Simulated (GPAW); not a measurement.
**Cd4Se3S (ordered alloy, started on the zincblende lattice) (P-43m): G0W0 with GPAW, start to end**

Wanted: ground state, empty states, screening and self-energy for Cd4Se3S (ordered alloy, started on the zincblende lattice) (P-43m).

Calculated with GPAW 26.7.0; PBE and many-body steps on it, plane waves.

The structure was built from a prototype and need not be the compound's stable phase.

## 1. The structure

It takes space group P-43m (No. 215, cubic). Conventional cell: a = 6.123 Å, b = 6.123 Å, c = 6.123 Å, α = 90.00°, β = 90.00°, γ = 90.00°. Nearest to S lie 4 Cd at 2.58 Å. Cd has 1 S at 2.58 Å and 3 Se at 2.67 Å nearest. Nearest to Se lie 4 Cd at 2.67 Å. Farther neighbours and most contacts between anions are not listed.

The structure was relaxed with PBE. The structure type comes from a generator and need not be one that this composition takes. The runs that relaxed it are not among those shown.

## 2. Ground state

This step: GPAW 26.7.0; DFT, PBE, plane waves, PAW.

The ground-state density comes first.

Contents of run.py:

```python
import json
import numpy as np
from gpaw.mpi import world
from ase import Atoms
from gpaw import GPAW, PW, FermiDirac

atoms = Atoms(['S', 'Cd', 'Se', 'Cd', 'Se', 'Cd', 'Se', 'Cd'],
    cell=[[6.1227147948, 0.0000000000, 0.0000000000],
      [0.0000000000, 6.1227147948, 0.0000000000],
      [0.0000000000, 0.0000000000, 6.1227147948]],
    scaled_positions=[[0.0000000000, 0.0000000000, 0.0000000000],
      [0.7563584174, 0.7563584174, 0.7563584174],
      [0.5000000000, 0.5000000000, 0.0000000000],
      [0.2436415826, 0.2436415826, 0.7563584174],
      [0.5000000000, 0.0000000000, 0.5000000000],
      [0.2436415826, 0.7563584174, 0.2436415826],
      [0.0000000000, 0.5000000000, 0.5000000000],
      [0.7563584174, 0.2436415826, 0.2436415826]],
    pbc=(True, True, True))
calc = GPAW(mode=PW(450),
    xc='PBE',
    kpts={'size': (4, 4, 4), 'gamma': True},
    occupations=FermiDirac(0.001),
    nbands=-10,
    convergence={'density': 1e-6, 'bands': -3},
    maxiter=100,
    txt='gs.txt')
atoms.calc = calc
res = {'energy': atoms.get_potential_energy()}
kpts = calc.get_ibz_k_points()
res['kpts'] = kpts
res['eigenvalues'] = [calc.get_eigenvalues(kpt=k) for k in range(len(kpts))]
res['n_electrons'] = calc.get_number_of_electrons()
calc.write('gs.gpw')

if world.rank == 0:
    with open('result.json', 'w') as f:
        json.dump(res, f, default=lambda x: x.tolist())
```

The run is started by

```bash
$ mpirun -n 4 gpaw python run.py
```

Numbers of over 12 decimals in the logs are rounded to 6 here.

Log:

```text
__  _  _
 | _ |_)|_||  |
 |__||  | ||/\| - 26.7.0

Input parameters:
  mode=PW(ecut=450.000000),
  convergence={'density': 1e-06, 'bands': -3},
  kpts=MonkhorstPack(size=(4, 4, 4), gamma=True),
  maxiter=100,
  nbands=-10,
  occupations=Occupations(name='fermi-dirac', width=0.001, fixmagmom=False),
  xc=XC(name='PBE')
  [... matrices ...]
Diagonalizing LCAO Hamiltonian
Converting LCAO to pw mode
     .--------------.
    /|              |
   / |              |
  /  |         Cd   |
 *   |              |
 |   |Cd            |
 | Se|              |
 |   |  Cd          |
 |   .---Se---------.
 |  /        Cd    /
 | /       Se     /
 |/              /
 S--------------*

Atoms  # Å, Bohr magnetons
|   | symbol |        x |        y |        z |    initial magnetic moments |
| 0 |      S | 0.000000 | 0.000000 | 0.000000 | ( 0.0000,  0.0000,  0.0000) |
| 1 |     Cd | 4.630967 | 4.630967 | 4.630967 | ( 0.0000,  0.0000,  0.0000) |
| 2 |     Se | 3.061357 | 3.061357 | 0.000000 | ( 0.0000,  0.0000,  0.0000) |
| 3 |     Cd | 1.491748 | 1.491748 | 4.630967 | ( 0.0000,  0.0000,  0.0000) |
| 4 |     Se | 3.061357 | 0.000000 | 3.061357 | ( 0.0000,  0.0000,  0.0000) |
| 5 |     Cd | 1.491748 | 4.630967 | 1.491748 | ( 0.0000,  0.0000,  0.0000) |
| 6 |     Se | 0.000000 | 3.061357 | 3.061357 | ( 0.0000,  0.0000,  0.0000) |
| 7 |     Cd | 4.630967 | 1.491748 | 1.491748 | ( 0.0000,  0.0000,  0.0000) |

Unit cell  # Å
| periodic |        x |        y |        z |  lengths |    angles |
|      yes | 6.122715 | 0.000000 | 0.000000 | 6.122715 | 90.000000 |
|      yes | 0.000000 | 6.122715 | 0.000000 | 6.122715 | 90.000000 |
|      yes | 0.000000 | 0.000000 | 6.122715 | 6.122715 | 90.000000 |

Number of symmetries: 24
Symmetry operations  # r_c * U_cc + t_c -> r_c
|    | kind |            matrix            |
|  0 |  E   |  1, 0, 0,  0, 1, 0,  0, 0, 1 |
|  1 |  σ   |  1, 0, 0,  0, 0, 1,  0, 1, 0 |
|  2 |  σ   |  1, 0, 0,  0, 0,-1,  0,-1, 0 |
|  3 |  C2  |  1, 0, 0,  0,-1, 0,  0, 0,-1 |
|  4 |  σ   |  0, 1, 0,  1, 0, 0,  0, 0, 1 |
|  5 |  C3  |  0, 1, 0,  0, 0, 1,  1, 0, 0 |
|  6 |  C3  |  0, 1, 0,  0, 0,-1, -1, 0, 0 |
|  7 |  S4  |  0, 1, 0, -1, 0, 0,  0, 0,-1 |
|  8 |  C3  |  0, 0, 1,  1, 0, 0,  0, 1, 0 |
|  9 |  σ   |  0, 0, 1,  0, 1, 0,  1, 0, 0 |
| 10 |  S4  |  0, 0, 1,  0,-1, 0, -1, 0, 0 |
| 11 |  C3  |  0, 0, 1, -1, 0, 0,  0,-1, 0 |
| 12 |  C3  |  0, 0,-1,  1, 0, 0,  0,-1, 0 |
| 13 |  σ   |  0, 0,-1,  0, 1, 0, -1, 0, 0 |
| 14 |  S4  |  0, 0,-1,  0,-1, 0,  1, 0, 0 |
| 15 |  C3  |  0, 0,-1, -1, 0, 0,  0, 1, 0 |
| 16 |  S4  |  0,-1, 0,  1, 0, 0,  0, 0,-1 |
| 17 |  C3  |  0,-1, 0,  0, 0, 1, -1, 0, 0 |
| 18 |  C3  |  0,-1, 0,  0, 0,-1,  1, 0, 0 |
| 19 |  σ   |  0,-1, 0, -1, 0, 0,  0, 0, 1 |
| 20 |  C2  | -1, 0, 0,  0, 1, 0,  0, 0,-1 |
| 21 |  S4  | -1, 0, 0,  0, 0, 1,  0,-1, 0 |
| 22 |  S4  | -1, 0, 0,  0, 0,-1,  0, 1, 0 |
| 23 |  C2  | -1, 0, 0,  0,-1, 0,  0, 0, 1 |

BZ-sampling:
  Number of BZ points: 64
  Number of IBZ points: 10

  Monkhorst-Pack size: [4, 4, 4]
  Monkhorst-Pack shift: [0.125, 0.125, 0.125]

K-points  # in reciprocal-cell coordinates
|   |                                coordinates |     weight |
| 0 | (  0.00000000,   0.00000000,   0.00000000) | 0.01562500 |
| 1 | (  0.25000000,   0.00000000,   0.00000000) | 0.09375000 |
| 2 | (  0.25000000,   0.25000000,   0.00000000) | 0.18750000 |
| 3 | (  0.25000000,   0.25000000,   0.25000000) | 0.12500000 |
| 4 | (  0.50000000,   0.00000000,   0.00000000) | 0.04687500 |
| 5 | (  0.50000000,   0.25000000,   0.00000000) | 0.18750000 |
| 6 | (  0.50000000,   0.25000000,   0.25000000) | 0.18750000 |
| 7 | (  0.50000000,   0.50000000,   0.00000000) | 0.04687500 |
| 8 | (  0.50000000,   0.50000000,   0.25000000) | 0.09375000 |
| 9 | (  0.50000000,   0.50000000,   0.50000000) | 0.01562500 |

Plane wave coefficients: 4995
Cutoff: 450.000000 eV

Spin-components: 1 (collinear spins)
Bands:           46
Projectors:      44
Spin-degeneracy: 2
Datatype:        complex128

  Storage: CPU
  Wave functions: 36_395_200 bytes (9_098_800 per core)
  Projectors: 26_109_600 bytes (6_527_400 per core)
  [... matrices ...]
Parallelization:
  kpt:    2
  domain: 2
  band:   1

Density:
  Valence electrons: 72.0
  Components: 1
  Grid points: [30 30 30]
  Charge: 0.0  # |e|

Potential:
  Grid points: [30 30 30]

species:
  S:
    name:    Sulfur
    Z:       16.0
    valence: 6
    core:    10
    charge:  0.0  # [|e|]
    compensation charges:
      type: gauss
      rc: 0.24  # [Å]
      lmax: 2
    cutoffs:
      filter: 1.77  # [Å]
      core: 1.66  # [Å]
    projectors
    | kind |    occ | energy [eV] | rcut [Å] |
    |   3s |  2.000 |     -17.254 |    0.974 |
    |   3p |  4.000 |      -7.008 |    0.979 |
    |    s |        |       9.957 |    0.974 |
    |    p |        |      20.203 |    0.979 |
    |    d |        |       0.000 |    0.900 |

    Using partial waves for S as LCAO basis

  Cd:
    name:    Cadmium
    Z:       48.0
    valence: 12
    core:    36
    charge:  0.0  # [|e|]
    compensation charges:
      type: gauss
      rc: 0.38  # [Å]
      lmax: 2
    cutoffs:
      filter: 2.12  # [Å]
      core: 2.62  # [Å]
    projectors
    | kind |    occ | energy [eV] | rcut [Å] |
    |   5s |  2.000 |      -5.655 |    1.191 |
    |   5p |  0.000 |      -1.186 |    1.228 |
    |   4d | 10.000 |     -11.739 |    1.164 |
    |    s |        |      21.556 |    1.191 |
    |    p |        |      26.026 |    1.228 |
    |    d |        |      15.473 |    1.164 |

    Using partial waves for Cd as LCAO basis

  Se:
    name:    Selenium
    Z:       34.0
    valence: 6
    core:    28
    charge:  0.0  # [|e|]
    compensation charges:
      type: gauss
      rc: 0.27  # [Å]
      lmax: 2
    cutoffs:
      filter: 1.77  # [Å]
      core: 2.67  # [Å]
    projectors
    | kind |    occ | energy [eV] | rcut [Å] |
    |   4s |  2.000 |     -17.277 |    0.847 |
    |   4p |  4.000 |      -6.512 |    1.005 |
    |    s |        |       9.935 |    0.847 |
    |    p |        |      20.699 |    1.005 |
    |    d |        |       0.000 |    0.847 |

    Using partial waves for Se as LCAO basis

Reference energy: -817860.689635  # eV

eigensolver:
  PPCG
  Converge bands: -3
  niter=2

density mixing:
  MSR1-Mixer
  Pratt-step length: 0.05
  Maximum mixing coefficient: 0.75
  Old densities: 10
  SVD Regularization: 0.005
  Good broyden scale: 1.0
  Trust region scale: 1.0
  Backstep threshold: 4.0
  History deletion threshold: 6.0
  Fourier metric: weight=20.0, sigma=0.015

occupation numbers:
  Fermi-Dirac:
    width: 0.0010  # eV

poisson solver:
  ecut: 3600.000000  # eV

xc functional:
  name: PBE with 2 nearest neighbor stencil

Initialization done in: 1.079 s

convergence criteria:
- Maximum integral of absolute [dens]ity change: 1e-06 electrons / valence electron
- Maximum [total energy] change in last 3 cyles: 0.0005 eV / valence electron
- Maximum integral of absolute [eigenst]ate change: 4e-08 eV^2 / valence electron
maximum number of iterations: 100

SCF iterations
|iter     |     time |      energy | eigst |  dens |
|iter:   1|  |  -24.839569 | +0.28 |       |
|iter:   2|  |  -24.492888 | -0.76 | -1.14 |
|iter:   3|  |  -23.287166 | -0.97 | -1.20 |
|iter:   4|  |  -23.246370 | -1.67 | -1.64 |
|iter:   5|  |  -23.243071 | -1.97 | -2.14 |
|iter:   6|  |  -23.242144c| -2.27 | -2.61 |
|iter:   7|  |  -23.242211c| -2.56 | -3.08 |
|iter:   8|  |  -23.242221c| -2.90 | -3.69 |
|iter:   9|  |  -23.242221c| -3.01 | -4.52 |
|iter:  10|  |  -23.242221c| -3.15 | -5.14 |
|iter:  11|  |  -23.242221c| -3.28 | -5.56 |
|iter:  12|  |  -23.242221c| -3.35 | -6.23c|
|iter:  13|  |  -23.242221c| -3.55 | -6.83c|
|iter:  14|  |  -23.242221c| -3.68 | -7.40c|
|iter:  15|  |  -23.242221c| -3.81 | -7.70c|
|iter:  16|  |  -23.242221c| -3.96 | -8.05c|
|iter:  17|  |  -23.242221c| -4.11 | -8.21c|
|iter:  18|  |  -23.242221c| -4.22 | -8.36c|
|iter:  19|  |  -23.242221c| -4.36 | -8.73c|
|iter:  20|  |  -23.242221c| -4.48 | -8.65c|
|iter:  21|  |  -23.242221c| -4.61 | -9.09c|
|iter:  22|  |  -23.242221c| -4.74 | -9.15c|
|iter:  23|  |  -23.242221c| -4.87 | -9.33c|
|iter:  24|  |  -23.242221c| -4.98 | -9.41c|
|iter:  25|  |  -23.242221c| -5.11 | -9.44c|
|iter:  26|  |  -23.242221c| -5.24 |-10.05c|
|iter:  27|  |  -23.242221c| -5.37 | -9.61c|
|iter:  28|  |  -23.242221c| -5.49 |-10.33c|
|iter:  29|  |  -23.242221c| -5.64 | -9.89c|
|iter:  30|  |  -23.242221c| -5.76 |-10.08c|
|iter:  31|  |  -23.242221c| -5.69 |-10.06c|
|iter:  32|  |  -23.242221c| -6.08 |-10.63c|
|iter:  33|  |  -23.242221c| -6.34 |-10.33c|
|iter:  34|  |  -23.242221c| -6.38 |-10.56c|
|iter:  35|  |  -23.242221c| -6.62 |-10.43c|
|iter:  36|  |  -23.242221c| -6.73 |-10.69c|
|iter:  37|  |  -23.242221c| -7.03 |-10.87c|
|iter:  38|  |  -23.242221c| -7.26 |-11.07c|
|iter:  39|  |  -23.242221c| -7.50c|-11.11c|

Converged in 39 steps
SCF loop duration: 32.369 s (0.830 s/step)
Energy contributions relative to reference atoms: (reference = -817860.689635)
  [... matrices ...]
Energy contributions:
  Kinetic:          66.796537
  Coulomb:         -61.474467
  Zero:              0.321947
  External:          0.000000
  Xc:              -28.886238
  Entropy:          -0.000000
  Spinorbit:         0.000000
  ----------------------------
  Free energy:     -23.242221
  Extrapolated:    -23.242221

dipole moment: (-42.158368, -42.158368, -42.158368)  # |e|*Ang

Fermi level: 3.143
Eigenvalues  # (at kpt = [0.000, 0.000, 0.000])
| band index |      eig [eV] | occ [0-2] |
|          0 |        -9.156 |     2.000 |
|        ... |               |           |
|         28 |         1.306 |     2.000 |
|         29 |         1.306 |     2.000 |
|         30 |         1.483 |     2.000 |
|         31 |         1.483 |     2.000 |
|         32 |         1.483 |     2.000 |
|         33 |         3.121 |     2.000 |
|         34 |         3.121 |     2.000 |
|         35 |         3.121 |     2.000 |
|         36 |         3.717 |     0.000 |
[...]
|         40 |         6.942 |     0.000 |
|         41 |         6.942 |     0.000 |
|         42 |         6.942 |     0.000 |
|         43 |         9.167 |     0.000 |
|        ... |               |           |
|         45 |         9.167 |     0.000 |

Gap: 0.596 eV
Transition (v -> c):
  (s=0, k=0, n=35, [0.00, 0.00, 0.00]) -> (s=0, k=0, n=36, [0.00, 0.00, 0.00])
No difference between direct/indirect transitions
# Writing to gs.gpw (mode='')
  [... matrices ...]
```

It took 35 s on 4 MPI ranks of Arm Neoverse V2, shared host; peak memory 0.78 GiB.

Numbers from this step:

```yaml
total_energy: -23.24 eV
gap: 0.5959 eV
k_of_the_valence_top: 0, 0, 0
k_of_the_conduction_bottom: 0, 0, 0
least_direct_gap: 0.5959 eV
```

The gap is direct, at Γ.

## 3. Empty states on the mesh, 2×2×2 mesh, 141 bands

The sums over transitions need many empty states on a uniform mesh; this step solves for them.

Contents of run.py:

```python
import json
import numpy as np
from gpaw.mpi import world
from gpaw import GPAW

calc = GPAW('gs.gpw').fixed_density(kpts={'size': (2, 2, 2), 'gamma': True},
    nbands=164,
    convergence={'bands': 141},
    txt='nscf.txt')
calc.write('full.gpw', mode='all')
res = {}
kpts = calc.get_ibz_k_points()
res['kpts'] = kpts
res['eigenvalues'] = [calc.get_eigenvalues(kpt=k) for k in range(len(kpts))]
res['n_electrons'] = calc.get_number_of_electrons()

if world.rank == 0:
    with open('result.json', 'w') as f:
        json.dump(res, f, default=lambda x: x.tolist())
```

The run is started by

```bash
$ mpirun -n 4 gpaw python run.py
```

Log:

```text
Diagonalizing LCAO Hamiltonian
Converting LCAO to pw mode
convergence criteria:
- Maximum integral of absolute [eigenst]ate change: 4e-08 eV^2 / valence electron
maximum number of iterations: 100

SCF iterations
|iter     |     time |      energy | eigst |  dens |
|iter:   1|  |             | +3.55 |       |
|iter:   2|  |             | +2.31 |       |
|iter:   3|  |             | +1.32 |       |
[...]
|iter:  14|  |             | -6.85 |       |
|iter:  15|  |             | -7.32 |       |
|iter:  16|  |             | -7.70c|       |
SCF steps: 16
  __  _  _
 | _ |_)|_||  |
 |__||  | ||/\| - 26.7.0

Input parameters:
  mode=PW(ecut=450.000000),
  convergence={'bands': 141},
  gpts=array([30, 30, 30]),
  kpts=MonkhorstPack(size=(2, 2, 2), gamma=True),
  maxiter=100,
  nbands=164,
  occupations=Occupations(name='fermi-dirac', width=0.001, fixmagmom=False),
  parallel={},
  xc=XC(name='PBE')
# Writing to full.gpw (mode='all')
  [... matrices ...]

timing:  # [seconds]
  Total: 0.045  # ━━━━━━━━━━━━━━━━━━━━━━━━━━━━━━━━━━━━━━━━━━━━━━━━━━━━━━━━━━━
```

Wall time 26 s (4 MPI ranks); peak memory 1 GiB; 1.7 min of CPU time.

Numbers from this step:

- gap: 0.5959 eV
- k of the valence top: 0, 0, 0
- k of the conduction bottom: 0, 0, 0
- least direct gap: 0.5959 eV
- k points computed: 4
- lowest point of the top converged band, above the valence top: 31.06 eV

On this mesh the gap is 0.596 eV.

(Part 1 of 2 ends here.)

[Paths, hosts, dates, memory and timing lines, banners, echoed tables and standing remarks are left out of the program output.]

[Logs are printed without paths, hosts, clocks, repeated set-up lines and the standing remarks that a program may print on its own settings, such as how far it seeks lower states.]

[Runs of the session that timed out or met a known fault of the program may be left out.]

[Hosts, paths, dates, database ids (printed as entryN), source tags and the programs' standing remarks are cut or masked in the printed files.]
